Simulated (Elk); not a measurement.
# Mn3Pd: spin-spiral energies

Wanted: E(q) for Mn3Pd and its minimum.

Method: LDA (Perdew-Wang); all-electron APW+lo, Dirac cores, scalar-relativistic bands, in Elk 11.2.3 (patched build).

**1. Set-up**

Symmetry: Pm-3m, No. 221, cubic system. The conventional cell has a = 3.856 Å, b = 3.856 Å, c = 3.856 Å, α = 90.00°, β = 90.00°, γ = 90.00°. Nearest to Mn lie 8 Mn at 2.73 Å and 4 Pd at 2.73 Å. Nearest to Pd lie 12 Mn at 2.73 Å. invented: Ni3Pt (Pm-3m) with Pd for Pt, Mn for Ni. Farther neighbours are not listed.

The cell is a made-up one and need not be a known phase.

**2. Reference state**

The energies of all spirals count from this run, made with the same spinor basis and mesh so that errors cancel.

The moments start as ferro +++, in the xy plane (a flat spiral, cone angle 90°).

Moments are seeded by fields in the spheres (the last three columns under atoms), set against the wanted direction and reduced each loop.

Input file elk.in:

```
tasks
  0

xctype
  3

rgkmax
  7.0

nempty
  14

swidth
  0.003

reducebf
  0.5

epsengy
  1e-06

maxscl
  100

lmaxi
  2

spinsprl
  .true.

spinpol
  .true.

vqlss
  0.000000 0.000000 0.000000

sppath
  './'

avec
  7.28764376194 0.00000000000 0.00000000000
  0.00000000000 7.28764376194 0.00000000000
  0.00000000000 0.00000000000 7.28764376194

atoms
  2
  'Mn.in'
  3
  0.5000000000 0.0000000000 0.5000000000   -0.175000 0.000000 0.000000
  0.0000000000 0.5000000000 0.5000000000   -0.175000 0.000000 0.000000
  0.5000000000 0.5000000000 0.0000000000   -0.175000 0.000000 0.000000
  'Pd.in'
  1
  0.0000000000 0.0000000000 0.0000000000   0.000000 0.000000 0.000000

ngridk
  8 8 8
```

The run is started by

```bash
$ OMP_NUM_THREADS=4 elk
```

Numbers of over 12 decimals in the logs are rounded to 6 here.

What it wrote:

```text
┌─────────────────────────┐
│ Elk code version 11.2.3 │
└─────────────────────────┘

All units are atomic (Hartree, Bohr, etc.)

┌─────────────────────────────────────────────────┐
│ Ground-state run starting from atomic densities │
└─────────────────────────────────────────────────┘

Lattice vectors :
   7.287643762       0.000000000       0.000000000
   0.000000000       7.287643762       0.000000000
   0.000000000       0.000000000       7.287643762

Reciprocal lattice vectors :
  0.8621696549       0.000000000       0.000000000
   0.000000000      0.8621696549       0.000000000
   0.000000000       0.000000000      0.8621696549

Unit cell volume      :    387.0449500
Brillouin zone volume :   0.6408821856

Muffin-tin inner radius fraction :   0.1000000000E-01

Nuclei treated as point charges

Species : 1 (Mn)
 parameters loaded from : Mn.in
 name : manganese
 nuclear charge    :   -25.00000000
 electronic charge :    25.00000000
 atomic mass :    100145.9370
 muffin-tin radius :    2.400000000
 number of radial points in muffin-tin :    497
 inner part over the whole radius :   0.9798345621E-02
 number on inner part of muffin-tin    :    350
 approximate nuclear radius :   0.7074591925E-04
 number of mesh points to nuclear radius :    165
 atomic positions (lattice), magnetic fields (Cartesian) :
  1 :   0.50000000  0.00000000  0.50000000   -0.17500000  0.00000000  0.00000000
  2 :   0.00000000  0.50000000  0.50000000   -0.17500000  0.00000000  0.00000000
  3 :   0.50000000  0.50000000  0.00000000   -0.17500000  0.00000000  0.00000000

Species : 2 (Pd)
 parameters loaded from : Pd.in
 name : palladium
 nuclear charge    :   -46.00000000
 electronic charge :    46.00000000
 atomic mass :    193991.7927
 muffin-tin radius :    2.600000000
 number of radial points in muffin-tin :    497
 inner part over the whole radius :   0.9945321312E-02
 number on inner part of muffin-tin    :    354
 approximate nuclear radius :   0.8586907259E-04
 number of mesh points to nuclear radius :    177
 atomic positions (lattice), magnetic fields (Cartesian) :
  1 :   0.00000000  0.00000000  0.00000000    0.00000000  0.00000000  0.00000000

Total number of atoms per unit cell :    4
Total muffin-tin volume :    247.3396840
 ratio of muffin-tin to unit cell volume :   0.6390464054

Spin treatment :
 spin-polarised
 global magnetic field (Cartesian) :    0.000000000       0.000000000       0.000000000
 non-collinear magnetisation
 spin-spiral state assumed
  q-vector (lattice)   :    0.000000000       0.000000000       0.000000000
  q-vector (Cartesian) :    0.000000000       0.000000000       0.000000000
  q-vector length      :    0.000000000

Number of Bravais lattice symmetries :   48
Number of crystal symmetries         :   48
Crystal has inversion symmetry
Real symmetric eigensolver will be used

k-point grid :      8     8     8
k-point offset :    0.000000000       0.000000000       0.000000000
k-point set is reduced with full crystal symmetry group
Total number of k-points :       35

Muffin-tin radius times maximum |G+k| :    7.000000000
 using average radius
Maximum |G+k| for APW functions       :    2.857142857
Maximum (1/2)|G+k|²                   :    4.081632653
Maximum |G| for potential and density :    12.00000000
Constant for pseudocharge density :    8
 order of it for each species :   15  15
 order of it for pair densities of each species (exact exchange by exxq0 0: 15) :    9  11
Radial integration step length :    1

G-vector grid sizes :     28    28    28
Number of G-vectors :    11123

Maximum angular momentum used for
 APW functions            :    8
 outer part of muffin-tin :    6
 inner part of muffin-tin :    2

Total nuclear charge    :   -121.0000000
Total core charge       :    58.00000000
Total valence charge    :    63.00000000
Total excess charge     :    0.000000000
Total electronic charge :    121.0000000

Effective Wigner radius, rₛ :   0.9140342618

Number of empty states         :     56
Total number of valence states :    176
Total number of core states    :     58

Third-order local-orbitals added for an l without core states : T
Total number of local-orbitals :     87

Exchange-correlation functional :      3     0     0
 Perdew-Wang/Ceperley-Alder, Phys. Rev. B 45, 13244 (1992)
 gradient requirement :    0
 local density approximation (LDA)

Smearing type :    3
 Fermi-Dirac
Smearing width :   0.3000000000E-02
Effective electronic temperature (K) :    947.3250744

Mixing type :    3
 Broyden mixing, J. Phys. A: Math. Gen. 17, L317 (1984)

Kohn-Sham potential initialised from atomic data

┌──────────────────────────────┐
│ Self-consistent loop started │
└──────────────────────────────┘

┌─────────────────┐
│ Loop number : 1 │
└─────────────────┘

Energies :
 Fermi                       :     0.172367
 sum of occupied eigenvalues :     -5037.5072496186
 electron kinetic            :      8755.2554319241
 core electron kinetic       :      8241.7765314366
 Coulomb                     :     -16970.346448983
 Coulomb potential           :     -13451.970031621
 nuclear-nuclear             :     -1202.5497629455
 electron-nuclear            :     -18124.357424960
 Hartree                     :      2356.5607389228
 Madelung                    :     -10244.361433173
 xc potential                :     -340.55784411247
 xc effective B-field        :    -0.153942
 external B-field            :      0.000000
 exchange                    :     -278.43170062964
 correlation                 :     -10.695151626859
 electron entropic           :    -0.51022325799759E-02
 total energy                :     -8504.2229715480
 (external B-field energy excluded from total)

Density of states at Fermi energy :    168.1858092
 (states/Hartree/unit cell)

Estimated indirect band gap :   0.7524265931E-03
 from k-point 4 to k-point 19
Estimated direct band gap   :   0.1732798473E-02
 at k-point 19

Charges :
 core                        :    58.00000000
 valence                     :    63.00000000
 interstitial                :    4.882129465
 muffin-tins (core leakage)
  species : 1 (Mn)
   atom 1                    :    25.48285081     ( -0.3595731133E-05)
   atom 2                    :    25.48285081     ( -0.3595731133E-05)
   atom 3                    :    25.48285081     ( -0.3595731133E-05)
  species : 2 (Pd)
   atom 1                    :    39.66931809     ( -0.1109461098E-04)
 total in muffin-tins        :    116.1178705
 total calculated charge     :    120.9989466
 total charge                :    121.0000000
 error                       :   0.1053377330E-02

Moments :
 interstitial                :  -0.2805944458      0.2545520287E-10  0.8580586106E-10
 muffin-tins
[...]
│ Loop number : 2 │
└─────────────────┘

Energies :
 Fermi                       :     0.171945
 sum of occupied eigenvalues :     -5037.8833446859
 electron kinetic            :      8756.5188124621
 core electron kinetic       :      8242.7997038190
 Coulomb                     :     -16972.750753774
 Coulomb potential           :     -13451.778567358
 nuclear-nuclear             :     -1202.5497629455
 electron-nuclear            :     -18129.490024866
 Hartree                     :      2359.2890340382
 Madelung                    :     -10246.861470095
 xc potential                :     -342.36206464891
 xc effective B-field        :    -0.186559
 external B-field            :      0.000000
 exchange                    :     -278.21948847476
 correlation                 :     -10.684267335674
 electron entropic           :    -0.59438862680530E-02
 total energy                :     -8505.1416410082
 (external B-field energy excluded from total)

Density of states at Fermi energy :    202.9917887
 (states/Hartree/unit cell)

Estimated indirect band gap :   0.1376661822E-03
 from k-point 8 to k-point 27
Estimated direct band gap   :   0.1171462144E-02
 at k-point 27

Charges :
 core                        :    58.00000000
 valence                     :    63.00000000
 interstitial                :    4.927278428
 muffin-tins (core leakage)
  species : 1 (Mn)
   atom 1                    :    25.18597883     ( -0.3595731139E-05)
   atom 2                    :    25.18597883     ( -0.3595731139E-05)
   atom 3                    :    25.18597883     ( -0.3595731139E-05)
  species : 2 (Pd)
   atom 1                    :    40.51478508     ( -0.1109468101E-04)
 total in muffin-tins        :    116.0727216
 total calculated charge     :    120.9989414
 total charge                :    121.0000000
 error                       :   0.1058628456E-02

Moments :
 interstitial                :  -0.2074694698      0.1665339772E-06 -0.5339915324E-08
 muffin-tins
  species : 1 (Mn)
   atom 1                    :    1.802728595      0.1803250871E-06  0.1784085811E-08
   atom 2                    :    1.802728595      0.1803250871E-06  0.1784085811E-08
   atom 3                    :    1.802728595      0.1803250871E-06  0.1784085811E-08
  species : 2 (Pd)
   atom 1                    :  -0.6629100962      0.5057355717E-06 -0.6042249373E-07
 total in muffin-tins        :    4.745275689      0.1046710833E-05 -0.5507023630E-07
 total moment                :    4.537806219      0.1213244810E-05 -0.6041015162E-07

RMS change in Kohn-Sham potential (target) :   0.7737491890     (  0.1000000000E-05)
Absolute change in total energy (target)   :   0.9186694602     (  0.1000000000E-05)

[... loops 3 to 27 left out ...]

┌──────────────────┐
│ Loop number : 28 │
└──────────────────┘

Energies :
 Fermi                       :     0.260254
 sum of occupied eigenvalues :     -5031.8279009411
 electron kinetic            :      8774.8297503174
 core electron kinetic       :      8242.3598481281
 Coulomb                     :     -16996.849210036
 Coulomb potential           :     -13422.708564754
 nuclear-nuclear             :     -1202.5497629455
 electron-nuclear            :     -18208.054230602
 Hartree                     :      2413.7547835116
 Madelung                    :     -10285.494927659
 xc potential                :     -383.42411593269
 xc effective B-field        :    -0.524971
 external B-field            :      0.000000
 exchange                    :     -279.17092068416
 correlation                 :     -10.673077637999
 electron entropic           :    -0.62249599399924E-02
 total energy                :     -8511.8696830004
 (external B-field energy excluded from total)

Density of states at Fermi energy :    211.0289421
 (states/Hartree/unit cell)

Estimated indirect band gap :   0.2448137982E-03
 from k-point 2 to k-point 13
Estimated direct band gap   :   0.1068489194E-02
 at k-point 2

Charges :
 core                        :    58.00000000
 valence                     :    63.00000000
 interstitial                :    4.315621182
 muffin-tins (core leakage)
  species : 1 (Mn)
   atom 1                    :    23.80435866     ( -0.3595731059E-05)
   atom 2                    :    23.80435866     ( -0.3595731059E-05)
   atom 3                    :    23.80435866     ( -0.3595731059E-05)
  species : 2 (Pd)
   atom 1                    :    45.27130283     ( -0.1109504777E-04)
 total in muffin-tins        :    116.6843788
 total calculated charge     :    120.9992223
 total charge                :    121.0000000
 error                       :   0.7777136926E-03

Moments :
 interstitial                :   0.2657063923      0.9066437985E-04  0.1254610649E-05
 muffin-tins
  species : 1 (Mn)
   atom 1                    :    3.164177340      0.6711161463E-03  0.4225542716E-05
   atom 2                    :    3.164177340      0.6711161463E-03  0.4225542716E-05
   atom 3                    :    3.164177340      0.6711161463E-03  0.4225542716E-05
  species : 2 (Pd)
   atom 1                    :   0.2947882518      0.1341744040E-03  0.8981925916E-05
 total in muffin-tins        :    9.787320270      0.2147522843E-02  0.2165855407E-04
 total moment                :    10.05302666      0.2238187223E-02  0.2291316471E-04

RMS change in Kohn-Sham potential (target) :   0.1495525268E-06 (  0.1000000000E-05)
Absolute change in total energy (target)   :   0.9821487765E-06 (  0.1000000000E-05)

Convergence targets achieved

┌──────────────────┐
│ Loop number : 29 │
└──────────────────┘

Energies :
 Fermi                       :     0.260254
 sum of occupied eigenvalues :     -5031.8279009981
 electron kinetic            :      8774.8297501476
 core electron kinetic       :      8242.3598478200
 Coulomb                     :     -16996.849210342
 Coulomb potential           :     -13422.708564501
 nuclear-nuclear             :     -1202.5497629455
 electron-nuclear            :     -18208.054231485
 Hartree                     :      2413.7547840886
 Madelung                    :     -10285.494928091
 xc potential                :     -383.42411600173
 xc effective B-field        :    -0.524971
 external B-field            :      0.000000
 exchange                    :     -279.17092074333
 correlation                 :     -10.673077635927
 electron entropic           :    -0.62249595968007E-02
 total energy                :     -8511.8696835328
 (external B-field energy excluded from total)

Density of states at Fermi energy :    211.0289291
 (states/Hartree/unit cell)

Estimated indirect band gap :   0.2448105650E-03
 from k-point 2 to k-point 13
Estimated direct band gap   :   0.1068486761E-02
 at k-point 2

Charges :
 core                        :    58.00000000
 valence                     :    63.00000000
 interstitial                :    4.315621159
 muffin-tins (core leakage)
  species : 1 (Mn)
   atom 1                    :    23.80435867     ( -0.3595730805E-05)
   atom 2                    :    23.80435867     ( -0.3595730805E-05)
   atom 3                    :    23.80435867     ( -0.3595730805E-05)
  species : 2 (Pd)
   atom 1                    :    45.27130283     ( -0.1109504642E-04)
 total in muffin-tins        :    116.6843788
 total calculated charge     :    120.9992223
 total charge                :    121.0000000
 error                       :   0.7777137063E-03

Moments :
 interstitial                :   0.2657064267      0.9200425715E-04  0.1264280227E-05
 muffin-tins
  species : 1 (Mn)
   atom 1                    :    3.164177454      0.6870727658E-03  0.4328524128E-05
   atom 2                    :    3.164177454      0.6870727658E-03  0.4328524128E-05
   atom 3                    :    3.164177454      0.6870727658E-03  0.4328524128E-05
  species : 2 (Pd)
   atom 1                    :   0.2947882380      0.1356606845E-03  0.8993222049E-05
 total in muffin-tins        :    9.787320601      0.2196878982E-02  0.2197879443E-04
 total moment                :    10.05302703      0.2288883239E-02  0.2324307466E-04

┌──────────────────────────────┐
│ Self-consistent loop stopped │
└──────────────────────────────┘

Wrote STATE.OUT
```

The job ended after 3.5 min (4 threads of Arm Neoverse V1, shared host; peak memory 0.29 GiB).

Spin moment in the muffin-tin sphere by atom:

| atom | x (μB) | y (μB) | z (μB) | size |
| --- | --- | --- | --- | --- |
| Mn1 | 3.16 | 0.00 | 0.00 | 3.16 |
| Mn2 | 3.16 | 0.00 | 0.00 | 3.16 |
| Mn3 | 3.16 | 0.00 | 0.00 | 3.16 |
| Pd4 | 0.29 | 0.00 | 0.00 | 0.29 |

Read from the output:

```
density of states at the Fermi level : 7.755 states/eV/cell
moment between the spheres           : 0.2657, 0, 0 μB
magnetization                        : 10.05, 0.002289, 0 μB
final state                          : ferromagnetic
```

After 29 cycles the largest moment stands at 3.16 μB.

(Continued in part 2 of 2.)

[Logs and program files are shortened in this print: banners, set-up blocks, solver, clock and traceback lines can be left out without a mark of their own.]

[Logs are printed without paths, hosts, clocks, repeated set-up lines and the standing remarks that a program may print on its own settings, such as how far it seeks lower states.]

[Hosts, paths, dates, database ids (printed as entryN), source tags and the programs' standing remarks are cut or masked in the printed files.]

[Where a cell is said to come from a database of computed structures, the database is the Materials Project.]
